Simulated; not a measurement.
# armchair VS2 nanoribbon (N = 9, bare edges): bands by functional and under strain

Wanted: the relaxed geometry and the bands of the armchair VS2 nanoribbon (N = 9, bare edges).

Calculated with an electronic-structure code; DFT PBE, plane waves, PAW; relaxation of a wire's period, in the first sound run; inputs show where later runs differ.

### 1. The structure

The cell holds 27 atoms: 9 V and 18 S. Cell: a = 19.680 Å, b = 9.980 Å, c = 5.491 Å, α = 90.0°, β = 90.0°, γ = 90.0°. Vacuum lies along a and b. The structure's axis is c.

### 2. Relaxation of atoms and period

Band widths follow the bond lengths, so the wire is relaxed first. The atoms and the third cell vector are free; the box across stays fixed as vacuum. Moments are seeded so that a magnetic state can form if it lies lower. A Fermi-Dirac smearing is set since the result may be a metal. The pressure printed is a third of the stress's trace over the whole box, vacuum included; only the stress along the axis is relaxed.

input.yaml reads:

```yaml
crystal:
  lattice:
    - [19.68, 0.0, 0.0]
    - [0.0, 9.98, 0.0]
    - [0.0, 0.0, 5.49060106]
  atoms:
    - { symbol: V, position: [0.177845528, 0.5, 0.0], spin: 0.3 }
    - { symbol: V, position: [0.338922764, 0.5, 0.0] }
    - { symbol: V, position: [0.5, 0.5, 0.0] }
    - { symbol: V, position: [0.661077236, 0.5, 0.0] }
    - { symbol: V, position: [0.822154472, 0.5, 0.0], spin: 0.3 }
    - { symbol: S, position: [0.177845528, 0.649298597, 0.333333333] }
    - { symbol: S, position: [0.177845528, 0.350701403, 0.333333333] }
    - { symbol: S, position: [0.338922764, 0.649298597, 0.333333333] }
    - { symbol: S, position: [0.338922764, 0.350701403, 0.333333333] }
    - { symbol: S, position: [0.5, 0.649298597, 0.333333333] }
    - { symbol: S, position: [0.5, 0.350701403, 0.333333333] }
    - { symbol: S, position: [0.661077236, 0.649298597, 0.333333333] }
    - { symbol: S, position: [0.661077236, 0.350701403, 0.333333333] }
    - { symbol: S, position: [0.822154472, 0.649298597, 0.333333333] }
    - { symbol: S, position: [0.822154472, 0.350701403, 0.333333333] }
    - { symbol: V, position: [0.258384146, 0.5, 0.5] }
    - { symbol: V, position: [0.419461382, 0.5, 0.5] }
    - { symbol: V, position: [0.580538618, 0.5, 0.5] }
    - { symbol: V, position: [0.741615854, 0.5, 0.5] }
    - { symbol: S, position: [0.258384146, 0.649298597, 0.833333333] }
    - { symbol: S, position: [0.258384146, 0.350701403, 0.833333333] }
    - { symbol: S, position: [0.419461382, 0.649298597, 0.833333333] }
    - { symbol: S, position: [0.419461382, 0.350701403, 0.833333333] }
    - { symbol: S, position: [0.580538618, 0.649298597, 0.833333333] }
    - { symbol: S, position: [0.580538618, 0.350701403, 0.833333333] }
    - { symbol: S, position: [0.741615854, 0.649298597, 0.833333333] }
    - { symbol: S, position: [0.741615854, 0.350701403, 0.833333333] }
magnetization:
  spin_polarized: true
kpoints:
  mp_grid: { grid: [1, 1, 15] }
scf:
  occupations: { method: fermi_dirac, width: 0.05 }
hamiltonian:
  xc: pbe
relax:
  cell: { fix: [a, b, alpha, beta, gamma] }
  max_steps: 60
```

Launch:

```
$ dft run input.yaml --threads 8 --pin off --max-ram 16384MiB --backend cpu --events-out ev --progress --plain --runs-dir out
```

Numbers of over 12 decimals in the logs are rounded to 6 here.

What it wrote:

```text
Engine: dft, x86_64-unknown-linux-gnu
Pseudopotentials: kind: paw
Pseudopotential: V, paw, valence charge 13, recommended cutoff 420 eV (normal), V.paw
Pseudopotential: S, paw, valence charge 6, recommended cutoff 420 eV (normal), S.paw
Functional definition: PBE
  parameter kappa = 0.804
  parameter beta = 0.066725
  exchange = pbe_x(kappa = kappa, mu = beta*pi^2/3)
  correlation = pbe_c(beta = beta)
Crystal: 27 atoms, lattice volume = 1078.389 Å³
Basis set: ecut = 420 eV, 21043 PW (Γ), exchange–correlation on 270×144×80 points (8 copies of the dense FFT grid, shifted against one another)
Bands: 140, of which v1, the nominal top of the filled ones, is band 113 counted from 1 (112 counted from 0)
Symmetry: 4 space group operations
Space group: Pmm2 (ITA 25), of the structure as read, at distance tolerance 1.0e-4 Å
Magnetic group: BNS 25.57 (UNI 155), of the structure as read, at distance tolerance 1.0e-4 Å
k-points: 8 of 15 (time reversal used)
Non-local potential: V, projectors of the file, l = 0: 3, l = 1: 2, l = 2: 3, l = 3: 1
Non-local potential: S, projectors of the file, l = 0: 2, l = 1: 2, l = 2: 2
PAW form: soft (Blöchl's): semilocal exchange-correlation on the pseudo side does not see the compensation charge
PAW one-centre angular grid: V, 590 points (default); XC on 64 Gauss nodes
PAW one-centre angular grid: S, 110 points (default); XC on 64 Gauss nodes
Initial density: superposition of atomic densities (neutral atoms: chi_scale 0, normalization atom)
Starting moments: Σ|m| = 0.6 μB on 2 of 27 sites
Initial wavefunctions: pseudopotential atomic-orbital guess
Functional: x = pbe(κ = 0.804, μ = 0.219515), c = pbe(β = 0.066725)
SCF iter   1: F=—  HF=-42474.888052 eV  |F-HF|=—  |Δ(HF+E_count)|=         —  Δρ=2.06e-2 (↑2.06e-2 ↓1.93e-2)  dr2=6.06e1  dr2_m=1.49e-2  M=0.321 μB ∫|m|=0.600 μB  β_m=0.30  ethr=3.10e-3  ⟨swp⟩=7.0  Hψ=9139  notcnv=0  defer=3
Mixer restart at iter 1: flushing history
preconditioner: auto → LDOS  [metal: Δε(μ)=0.000 eV  Ē_g=6.778 eV  σ=0.050 eV  W_gap=0.00  n_scr=164 (ndim 8)  ℏωp=14.0 eV  f_vac=0.476  D(μ)=33.06/eV (n_scr^D=236)]
spin=Collinear: LDOS preconditioning applied to the charge; magnetization (m = ρ↑ − ρ↓) channel mixes plain (no charge-response kernel on spin).
SCF iter   2: F=—  HF=-42468.250439 eV  |F-HF|=—  |Δ(HF+E_count)|=    6.64e0  Δρ=1.10e-2 (↑1.10e-2 ↓1.07e-2)  dr2=2.55e1  dr2_m=3.92e-3  M=0.376 μB ∫|m|=0.675 μB  β_m=0.43  ethr=3.10e-3  ⟨swp⟩=3.0  Hψ=3835  notcnv=0  defer=207
SCF iter   3: F=—  HF=-42465.972320 eV  |F-HF|=—  |Δ(HF+E_count)|=    2.28e0  Δρ=3.63e-3 (↑3.50e-3 ↓3.63e-3)  dr2=1.25e0  dr2_m=5.87e-3  M=0.475 μB ∫|m|=0.862 μB  β_m=0.51  ethr=3.10e-3  ⟨swp⟩=3.0  Hψ=3455  notcnv=0  defer=207
SCF iter   4: F=—  HF=-42465.977809 eV  |F-HF|=—  |Δ(HF+E_count)|=   5.49e-3  Δρ=2.09e-3 (↑2.09e-3 ↓1.99e-3)  dr2=2.95e-1  dr2_m=8.64e-3  M=0.525 μB ∫|m|=1.092 μB  β_m=0.76  ethr=5.54e-4  ⟨swp⟩=3.8  Hψ=3047  notcnv=0  defer=143
SCF iter   5: F=—  HF=-42466.389264 eV  |F-HF|=—  |Δ(HF+E_count)|=         —  Δρ=1.04e-2 (↑1.04e-2 ↓9.21e-3)  dr2=1.89e-1  dr2_m=9.20e-1  M=1.769 μB ∫|m|=3.389 μB  β_m=1.00  ethr=1.31e-4  ⟨swp⟩=2.0  Hψ=2905  notcnv=0  defer=143  κ⁻¹=5.4e-4(r=3)
SCF iter   6: F=—  HF=-42466.186914 eV  |F-HF|=—  |Δ(HF+E_count)|=   2.02e-1  Δρ=3.96e-3 (↑3.96e-3 ↓1.98e-3)  dr2=1.45e-1  dr2_m=7.98e-2  M=1.285 μB ∫|m|=4.690 μB  β_m=0.76  ethr=2.22e-5  ⟨swp⟩=3.1  Hψ=4844  notcnv=0  defer=143
SCF iter   7: F=—  HF=-42466.297342 eV  |F-HF|=—  |Δ(HF+E_count)|=         —  Δρ=3.58e-3 (↑3.58e-3 ↓2.58e-3)  dr2=1.12e-1  dr2_m=8.71e-2  M=0.446 μB ∫|m|=5.925 μB  β_m=0.76  ethr=2.22e-5  ⟨swp⟩=2.2  Hψ=4066  notcnv=0  defer=143
SCF iter   8: F=—  HF=-42466.310240 eV  |F-HF|=—  |Δ(HF+E_count)|=   1.29e-2  Δρ=2.16e-3 (↑2.12e-3 ↓2.16e-3)  dr2=1.00e-1  dr2_m=3.75e-2  M=0.078 μB ∫|m|=6.554 μB  β_m=0.61  ethr=2.22e-5  ⟨swp⟩=2.1  Hψ=3666  notcnv=0  defer=145
SCF iter   9: F=—  HF=-42466.341119 eV  |F-HF|=—  |Δ(HF+E_count)|=   3.09e-2  Δρ=1.87e-3 (↑1.87e-3 ↓1.65e-3)  dr2=4.27e-2  dr2_m=2.65e-2  M=-0.427 μB ∫|m|=7.415 μB  β_m=0.84  ethr=2.22e-5  ⟨swp⟩=2.2  Hψ=3849  notcnv=0  defer=166
SCF iter  10: F=—  HF=-42466.433604 eV  |F-HF|=—  |Δ(HF+E_count)|=         —  Δρ=3.99e-3 (↑3.82e-3 ↓3.99e-3)  dr2=3.20e-2  dr2_m=1.49e-1  M=-1.810 μB ∫|m|=9.029 μB  β_m=0.90  ethr=1.90e-5  ⟨swp⟩=2.1  Hψ=3802  notcnv=0  defer=182
SCF iter  11: F=—  HF=-42466.458066 eV  |F-HF|=—  |Δ(HF+E_count)|=   2.45e-2  Δρ=3.14e-3 (↑3.14e-3 ↓2.77e-3)  dr2=4.80e-2  dr2_m=8.39e-2  M=-2.718 μB ∫|m|=9.918 μB  β_m=0.54  ethr=1.42e-5  ⟨swp⟩=2.2  Hψ=4324  notcnv=0  defer=175
SCF iter  12: F=—  HF=-42466.477463 eV  |F-HF|=—  |Δ(HF+E_count)|=   1.94e-2  Δρ=2.33e-3 (↑2.33e-3 ↓1.76e-3)  dr2=3.59e-2  dr2_m=3.96e-2  M=-3.367 μB ∫|m|=10.388 μB  β_m=0.38  ethr=1.42e-5  ⟨swp⟩=2.6  Hψ=4216  notcnv=0  defer=147
SCF iter  13: F=—  HF=-42466.484938 eV  |F-HF|=—  |Δ(HF+E_count)|=   7.48e-3  Δρ=8.20e-4 (↑8.20e-4 ↓8.04e-4)  dr2=8.52e-3  dr2_m=5.61e-3  M=-3.807 μB ∫|m|=10.932 μB  β_m=0.75  ethr=1.42e-5  ⟨swp⟩=2.2  Hψ=4064  notcnv=0  defer=143
SCF iter  14: F=—  HF=-42466.488253 eV  |F-HF|=—  |Δ(HF+E_count)|=   3.31e-3  Δρ=4.20e-4 (↑3.73e-4 ↓4.20e-4)  dr2=2.83e-3  dr2_m=1.18e-3  M=-3.982 μB ∫|m|=11.229 μB  β_m=0.78  ethr=3.79e-6  ⟨swp⟩=2.1  Hψ=3761  notcnv=0  defer=137
SCF iter  15: F=—  HF=-42466.488600 eV  |F-HF|=—  |Δ(HF+E_count)|=   3.47e-4  Δρ=4.63e-4 (↑4.63e-4 ↓4.57e-4)  dr2=4.90e-4  dr2_m=2.01e-3  M=-3.945 μB ∫|m|=11.164 μB  β_m=0.84  ethr=1.26e-6  ⟨swp⟩=2.1  Hψ=3646  notcnv=0  defer=135
SCF iter  16: F=—  HF=-42466.488868 eV  |F-HF|=—  |Δ(HF+E_count)|=   2.68e-4  Δρ=2.07e-4 (↑2.07e-4 ↓1.53e-4)  dr2=2.45e-4  dr2_m=2.75e-4  M=-4.057 μB ∫|m|=11.324 μB  β_m=0.85  ethr=2.18e-7  ⟨swp⟩=3.2  Hψ=4906  notcnv=0  defer=135
SCF iter  17: F=—  HF=-42466.488955 eV  |F-HF|=—  |Δ(HF+E_count)|=   8.71e-5  Δρ=1.96e-4 (↑1.96e-4 ↓1.73e-4)  dr2=1.53e-4  dr2_m=3.22e-4  M=-4.072 μB ∫|m|=11.336 μB  β_m=0.93  ethr=1.09e-7  ⟨swp⟩=2.0  Hψ=3931  notcnv=0  defer=136
SCF iter  18: F=—  HF=-42466.488966 eV  |F-HF|=—  |Δ(HF+E_count)|=   1.13e-5  Δρ=5.06e-5 (↑5.06e-5 ↓4.61e-5)  dr2=2.35e-5  dr2_m=1.80e-5  M=-4.045 μB ∫|m|=11.289 μB  β_m=0.96  ethr=6.78e-8  ⟨swp⟩=2.1  Hψ=4024  notcnv=0  defer=135
SCF iter  19: F=—  HF=-42466.489009 eV  |F-HF|=—  |Δ(HF+E_count)|=   4.28e-5  Δρ=2.16e-5 (↑1.98e-5 ↓2.16e-5)  dr2=1.56e-5  dr2_m=1.77e-6  M=-4.054 μB ∫|m|=11.297 μB  β_m=0.89  ethr=1.05e-8  ⟨swp⟩=2.1  Hψ=4125  notcnv=0  defer=136
[...]
SCF iter   6: F=—  HF=-42467.442516 eV  |F-HF|=—  |Δ(HF+E_count)|=  1.24e-10  Δρ=1.41e-7 (↑1.13e-7 ↓1.41e-7)  dr2=1.72e-10  dr2_m=1.33e-10  M=-3.934 μB ∫|m|=6.462 μB  β_m=0.86  ethr=1.00e-12  ⟨swp⟩=2.3  Hψ=3038  notcnv=0
SCF iter   7: F=—  HF=-42467.442516 eV  |F-HF|=—  |Δ(HF+E_count)|=  1.46e-10  Δρ=1.19e-7 (↑1.19e-7 ↓8.69e-8)  dr2=4.01e-10  dr2_m=4.68e-11  M=-3.934 μB ∫|m|=6.462 μB  β_m=0.91  ethr=1.00e-12  ⟨swp⟩=1.4  Hψ=2320  notcnv=0
SCF iter   8: F=—  HF=-42467.442516 eV  |F-HF|=—  |Δ(HF+E_count)|=  8.73e-11  Δρ=1.05e-7 (↑1.05e-7 ↓6.52e-8)  dr2=4.28e-10  dr2_m=1.01e-11  M=-3.934 μB ∫|m|=6.462 μB  β_m=0.91  ethr=1.00e-12  ⟨swp⟩=2.0  Hψ=2467  notcnv=0
SCF iter   9: F=-42467.442516 eV  HF=-42467.442516 eV  |F-HF|=2.18e-11  |Δ(HF+E_count)|=  5.82e-11  Δρ=3.46e-8 (↑3.46e-8 ↓2.57e-8)  dr2=6.56e-11  dr2_m=2.36e-12  M=-3.934 μB ∫|m|=6.462 μB  ethr=1.00e-12  ⟨swp⟩=2.8  Hψ=6773  notcnv=0
SCF 10 converged in 9 iterations: F = -42467.442516 eV  dr2 = 6.56e-11
relax step  10: F+E_penalty+E_count = -42467.44251558 eV  Δ(F+E_penalty+E_count) = +3.536e-4 eV  max|allowed force component| = 4.911e-3 eV/Å  Δτ_max = 0.0000 Å  P = +0.033 GPa  Ω = 1073.468 Å³  fix = [a, b, alpha, beta, gamma]  reactions: a +0.008, b +0.086 GPa  stress off target by 5.76e-3 GPa on what of the cell is left free  SCF on the basis re-selected at this cell (its energy is not comparable with the rows above)  (9 SCF iters)
basis re-selected at this cell: Δ(F+E_penalty+E_count) = +3.536e-4 eV, ΔP = +0.001 GPa vs the last step (what re-selecting the basis moved, of the pressure what is left beyond the Pulay correction that the steps carried, after the strain that the cell walked since its last selection, with what the two solves' SCF thresholds leave and, on support functions, any second-order correction that the steps lacked; it is no m [...]
an SCF from ferrimagnetic starting moments (-0.32, -0.41, -0.61, -0.41, 0.32, 0.00, 0.00, 0.00, 0.00, 0.00, 0.00, 0.00, 0.00, 0.00, 0.00, 0.00, -0.57, -0.57, 0.00, 0.00, 0.00, 0.00, 0.00, 0.00, 0.00, 0.00, 0.00 Bohr magnetons, atom by atom) was not made, so that it is not known whether that order lies lower: the deck asks for what bars it, or types moments that do (magnetization.spin_polarized, in the input reference [...]
SCF converged after 9 iterations
Magnetization: -3.9343 μB (110.5329 up, 114.4671 down)
Absolute magnetization: 6.4837 μB (∫|ρ↑−ρ↓|, with the PAW one-centre terms)
Spin contamination: 0.5484 ħ² per cell (⟨S²⟩ above its minimum at these occupations)
Per-site moments (μB) at R_I (Å): [(0.269469, 0.916968), (-0.352031, 0.961882), (-0.530096, 0.969891), (-0.352031, 0.961882), (0.269469, 0.916968), (-0.314245, 0.938007), (-0.314245, 0.938007), (-0.00106061, 0.959416), (-0.00106061, 0.959416), (0.019681, 0.969891), (0.019681, 0.969891), (-0.00106061, 0.959416), (-0.00106061, 0.959416), (-0.314245, 0.938007), (-0.314245, 0.938007), (0.096784, 0.959416), (-0.491339, 0.968308), (-0.491339, 0.968308), (0.096784, 0.959416), (-0.017342, 0.916968), (-0.017342, 0.916968), (0.018880, 0.968308), (0.018880, 0.968308), (0.018880, 0.968308), (0.018880, 0.968308), (-0.017342, 0.916968), (-0.017342, 0.916968)]
Free energy (F): -42467.442516 eV
Harris-Foulkes:  -42467.442516 eV  (|F-HF|=2.18e-11)
Internal energy: -42467.364334 eV  (E = F + TS)
E sigma→0 (E₀):  -42467.403425 eV
Entropy (-TS):   -0.078181 eV (-2.896 meV/atom)
Fermi energy:    0.799795 eV
--- Per-component energies (eV) ---
  E_band       = -3810.318609
  E_kinetic    = 4944.136189
  E_local      = -67491.453194  (includes V_loc(G=0)·N_el)
  E_nonlocal   = 93.958844
  E_hartree    = 31779.696713
  E_xc         = -2918.798707
  E_vxc        = -3057.318935  (∫ρ·V_xc dr)
  E_paw        = -20813.753484  (= ΣΔE_a)
  E_vpaw       = -1859.036234  (= ΣTr[D̂ρ^β])
  E_aug_tail   = 0.002395  (compensation charges beyond the density's cutoff)
  E_ewald      = 11938.846909
  E_smearing   = -0.078181  (= −TS)
  E_closure    = 0.000000  (closes the sum)
  Σ components = -42467.442516   (vs F -42467.442516, Δ=0.00e0)
--- Forces (eV/Å), atoms counted from 1 ---
  atom   1  V     -0.00166414     0.00000000     0.00385970
  atom   2  V     -0.00047474    -0.00000000    -0.00058306
  atom   3  V      0.00000000    -0.00000000    -0.00048415
  atom   4  V      0.00047474    -0.00000000    -0.00058306
  atom   5  V      0.00166414     0.00000000     0.00385970
  atom   6  S     -0.00325295     0.00162990    -0.00089109
  atom   7  S     -0.00325295    -0.00162990    -0.00089109
  atom   8  S      0.00184450     0.00231105     0.00015877
  atom   9  S      0.00184450    -0.00231105     0.00015877
  atom  10  S      0.00000000     0.00319072     0.00121829
  atom  11  S      0.00000000    -0.00319072     0.00121829
  atom  12  S     -0.00184450     0.00231105     0.00015877
  atom  13  S     -0.00184450    -0.00231105     0.00015877
  atom  14  S      0.00325295     0.00162990    -0.00089109
  atom  15  S      0.00325295    -0.00162990    -0.00089109
  atom  16  V      0.00491086     0.00000000     0.00413424
  atom  17  V     -0.00132632    -0.00000000    -0.00225435
  atom  18  V      0.00132632    -0.00000000    -0.00225435
  atom  19  V     -0.00491086     0.00000000     0.00413424
  atom  20  S      0.00053300     0.00236199    -0.00209733
  atom  21  S      0.00053300    -0.00236199    -0.00209733
  atom  22  S     -0.00099000     0.00404939    -0.00023577
  atom  23  S     -0.00099000    -0.00404939    -0.00023577
  atom  24  S      0.00099000     0.00404939    -0.00023577
  atom  25  S      0.00099000    -0.00404939    -0.00023577
  atom  26  S     -0.00053300     0.00236199    -0.00209733
  atom  27  S     -0.00053300    -0.00236199    -0.00209733
  max |Σ_I F_I| component: 3.80e-6 eV/Å
--- Stress (GPa, compression-positive) ---
        0.008031      -0.000000      -0.000000
       -0.000000       0.085889       0.000000
       -0.000000       0.000000       0.005761
  P = ⅓ Tr σ = 0.0332 GPa (0.332 kbar)
--- Relaxed structure (9 steps of the walk, 8 accepted, 1 SCFs on fresh bases) ---
  F+E_penalty+E_count = -42467.44251558 eV   max|allowed force component| = 4.911e-3 eV/Å   (the final SCF, on the basis selected at the relaxed cell)
  cell:  # Å, volume = 1073.4680 Å³
    - [19.68, 0.0, 0.0]
    - [0.0, 9.98, 0.0]
    - [0.0, 0.0, 5.465545]
  atoms:
    - { symbol: V, position: [0.200445, 0.500000, 0.00480735] }
    - { symbol: V, position: [0.336642, 0.500000, 0.00802382] }
    - { symbol: V, position: [0.5, 0.500000, 0.010744] }
    - { symbol: V, position: [0.663358, 0.500000, 0.00802382] }
    - { symbol: V, position: [0.799555, 0.500000, 0.00480735] }
    - { symbol: S, position: [0.172395, 0.635664, 0.323450] }
    - { symbol: S, position: [0.172395, 0.364336, 0.323450] }
    - { symbol: S, position: [0.338959, 0.650186, 0.334748] }
    - { symbol: S, position: [0.338959, 0.349814, 0.334748] }
    - { symbol: S, position: [0.5, 0.647686, 0.345923] }
    - { symbol: S, position: [0.5, 0.352314, 0.345923] }
    - { symbol: S, position: [0.661041, 0.650186, 0.334748] }
    - { symbol: S, position: [0.661041, 0.349814, 0.334748] }
    - { symbol: S, position: [0.827605, 0.635664, 0.323450] }
    - { symbol: S, position: [0.827605, 0.364336, 0.323450] }
    - { symbol: V, position: [0.259055, 0.500000, 0.486759] }
    - { symbol: V, position: [0.417875, 0.500000, 0.509804] }
    - { symbol: V, position: [0.582125, 0.500000, 0.509804] }
    - { symbol: V, position: [0.740945, 0.500000, 0.486759] }
    - { symbol: S, position: [0.259276, 0.660327, 0.818144] }
    - { symbol: S, position: [0.259276, 0.339673, 0.818144] }
    - { symbol: S, position: [0.419392, 0.648176, 0.843313] }
    - { symbol: S, position: [0.419392, 0.351824, 0.843313] }
    - { symbol: S, position: [0.580608, 0.648176, 0.843313] }
    - { symbol: S, position: [0.580608, 0.351824, 0.843313] }
    - { symbol: S, position: [0.740724, 0.660327, 0.818144] }
    - { symbol: S, position: [0.740724, 0.339673, 0.818144] }
```

It took 4.7 min on 8 threads of Intel Xeon 6975P-C (Granite Rapids), shared host; peak memory 5.7 GiB; 35 min of CPU time.

The steps of the relaxation:

| step | energy less that of the first step (eV) | largest force component (eV/Å) | pressure (GPa) | volume (Å³) |
| --- | --- | --- | --- | --- |
| 1 | 0.0000 | 1.5308 | -0.66 | 1078.39 |
| 2 | -0.6590 | 0.8027 | -0.30 | 1073.69 |
| 3 | -0.8581 | 0.3752 | 0.15 | 1079.40 |
| 4 | -0.9302 | 0.2224 | 0.01 | 1071.04 |
| 5 | -0.9053 | 0.5030 | -0.13 | 1074.74 |
| 6 | -0.9501 | 0.0837 | 0.01 | 1071.93 |
| 7 | -0.9531 | 0.0298 | 0.04 | 1072.70 |
| 8 | -0.9538 | 0.0128 | 0.01 | 1073.52 |
| 9 | -0.9539 | 0.0049 | 0.03 | 1073.47 |
| 10* | -0.9535 | 0.0049 | 0.03 | 1073.47 |

Relaxation steps marked * repeat the geometry before them on a plane-wave basis chosen anew for their cell, so energy and pressure can jump there. Relaxation step 5 was tried and not accepted.

The run keeps the 4 symmetry operations that it works with, so distortions that break them were not tested.

| cell as run | before | after | change |
| --- | --- | --- | --- |
| c (Å) | 5.491 | 5.466 | -0.5 % |

The atoms that moved most (Å, along periodic axes as changes of fractional coordinates times the final cell, across vacuum about the mean position):

| atom | dx | dy | dz | length |
| --- | --- | --- | --- | --- |
| V1 | 0.445 | 0.000 | 0.026 | 0.446 |
| V5 | -0.445 | 0.000 | 0.026 | 0.446 |
| S7 | -0.107 | 0.136 | -0.054 | 0.181 |
| S6 | -0.107 | -0.136 | -0.054 | 0.181 |
| S15 | 0.107 | 0.136 | -0.054 | 0.181 |
| S14 | 0.107 | -0.136 | -0.054 | 0.181 |
| S21 | 0.018 | -0.110 | -0.083 | 0.139 |
| S20 | 0.018 | 0.110 | -0.083 | 0.139 |

Numbers from this step:

```
energy at zero smearing    : -42467.4034 eV
total moment               : -3.934 μB
absolute moment            : 6.484 μB
cell length along the wire : 5.466 Å
```

Site moment by element, in μB:

| element | atoms | mean | spread (r.m.s.) | least | largest |
| --- | --- | --- | --- | --- | --- |
| V | 9 | -0.165 | 0.322 | -0.530 | 0.269 |
| S | 18 | -0.068 | 0.133 | -0.314 | 0.020 |

The atoms farthest from the mean of their element:

| atom | x, y, z (Å) | site moment (μB) |
| --- | --- | --- |
| V1 | 3.94, 4.99, 0.03 | 0.269 |
| V5 | 15.74, 4.99, 0.03 | 0.269 |
| V3 | 9.84, 4.99, 0.06 | -0.530 |
| V17 | 8.22, 4.99, 2.79 | -0.491 |
| V18 | 11.46, 4.99, 2.79 | -0.491 |
| V19 | 14.58, 4.99, 2.66 | 0.097 |
| V16 | 5.10, 4.99, 2.66 | 0.097 |
| S14 | 16.29, 6.34, 1.77 | -0.314 |

The cell's length comes to 5.466 Å with an absolute moment of 6.48 μB a cell.

[end of part 1 of 4]

[Logs are printed without paths, hosts, clocks, repeated set-up lines and the standing remarks that a program may print on its own settings, such as how far it seeks lower states.]

[Hosts, paths, dates, database ids (printed as entryN), source tags and the programs' standing remarks are cut or masked in the printed files.]
